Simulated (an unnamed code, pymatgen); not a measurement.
# Indexing a powder pattern

A single-phase powder gives the lines below with neutrons of λ = 2.0775 Å. Its formula is Li2ZnPbS4.

The pattern is calculated, not measured: kinematic powder neutron diffraction, constant wavelength, bound coherent scattering lengths of natural elements, Lorentz factor 1/(sin² θ cos θ), nuclear scattering alone (pymatgen; isotropic B of 0.36 Å² (Pb), 0.66 Å² (Zn), 0.79 Å² (S) and 0.82 Å² (Li)). Listed are lines of intensity 1 or more between 5° and 80°.

```tsv
2θ (°)	d (Å)	I
20.728	5.7741	100.0
23.925	5.0115	8.2
30.626	3.9333	97.9
37.270	3.2507	95.5
38.314	3.1654	7.3
48.982	2.5057	84.0
50.572	2.4319	9.6
53.015	2.3274	70.3
58.284	2.1331	3.4
59.626	2.0893	3.8
62.476	2.0030	76.2
63.765	1.9667	36.4
65.326	1.9247	13.9
67.832	1.8616	46.0
69.137	1.8307	4.6
72.388	1.7590	42.1
73.861	1.7288	29.8
75.715	1.6926	3.0
76.241	1.6827	55.6
```

Q: What are the crystal system, the lattice parameters and the possible space groups?

The lines index on tetragonal axes, where 1/d² = (h² + k²)/a² + l²/c². Least squares over the listed lines gives 1/a² = 0.032318 and 1/c² = 0.007499 Å⁻².

| 2θ (°) | 1/d² obs | hkl | 1/d² calc |
| --- | --- | --- | --- |
| 20.728 | 0.02999 | 002 | 0.02999 |
| 23.925 | 0.03982 | 101 | 0.03982 |
| 30.626 | 0.06464 | 110 | 0.06464 |
| 37.270 | 0.09463 | 112 | 0.09463 |
| 38.314 | 0.09980 | 103 | 0.09980 |
| 48.982 | 0.15927 | 202 | 0.15927 |
| 50.572 | 0.16909 | 211 | 0.16909 |
| 53.015 | 0.18461 | 114 | 0.18461 |
| 58.284 | 0.21978 | 105 | 0.21978 |
| 59.626 | 0.22908 | 213 | 0.22908 |
| 62.476 | 0.24925 | 204 | 0.24925 |
| 63.765 | 0.25855 | 220 | 0.25855 |
| 65.326 | 0.26995 | 006 | 0.26995 |
| 67.832 | 0.28854 | 222 | 0.28854 |
| 69.137 | 0.29836 | 301 | 0.29836 |
| 72.388 | 0.32318 | 310 | 0.32318 |
| 73.861 | 0.33458 | 116 | 0.33458 |
| 75.715 | 0.34905 | 215 | 0.34905 |
| 76.241 | 0.35318 | 312 | 0.35318 |

Cell: a = 5.5626 Å, c = 11.5482 Å; volume 357.3 Å³.

All indices obey h+k+l=2n, so the lattice is body-centred (I). The space group sets no further condition on zones or rows. Absences alone leave I4, I-4, I4/m, I422, I4mm, I-4m2, I-42m and I4/mmm; intensities must choose among them.

In the model, 2 formula units of Li2ZnPbS4 fill the cell, 22.3 Å³ a site, density 3.85 g/cm³.

The pattern was computed from this structure, Li2ZnPbS4, I-42m (no. 121):

| site | atom | x | y | z |
| --- | --- | --- | --- | --- |
| 2a | Pb | 0 | 0 | 0 |
| 2b | Zn | 1/2 | 1/2 | 0 |
| 8i | S | 0.7359 | 0.2641 | 0.1272 |
| 4d | Li | 0 | 1/2 | 1/4 |

A made-up structure: cell and coordinates come from a PBE relaxation of a made-up starting structure.

What the underlying runs cost (Li2ZnPbS4), all on 4 threads of Intel Xeon Platinum 8488C (Sapphire Rapids), shared host:

| program | run | level | atoms | k-mesh | cutoff | wall time |
| --- | --- | --- | --- | --- | --- | --- |
| pymatgen | neutron powder pattern | – | – | – | – | 1.4 s |
| unnamed code | cell relaxation | PBE | 8 | 6×6×6 | 420 eV | 62 s |

[Logs are printed without paths, hosts, clocks, repeated set-up lines and the standing remarks that a program may print on its own settings, such as how far it seeks lower states.]

[A formula made up here can match a known compound.]
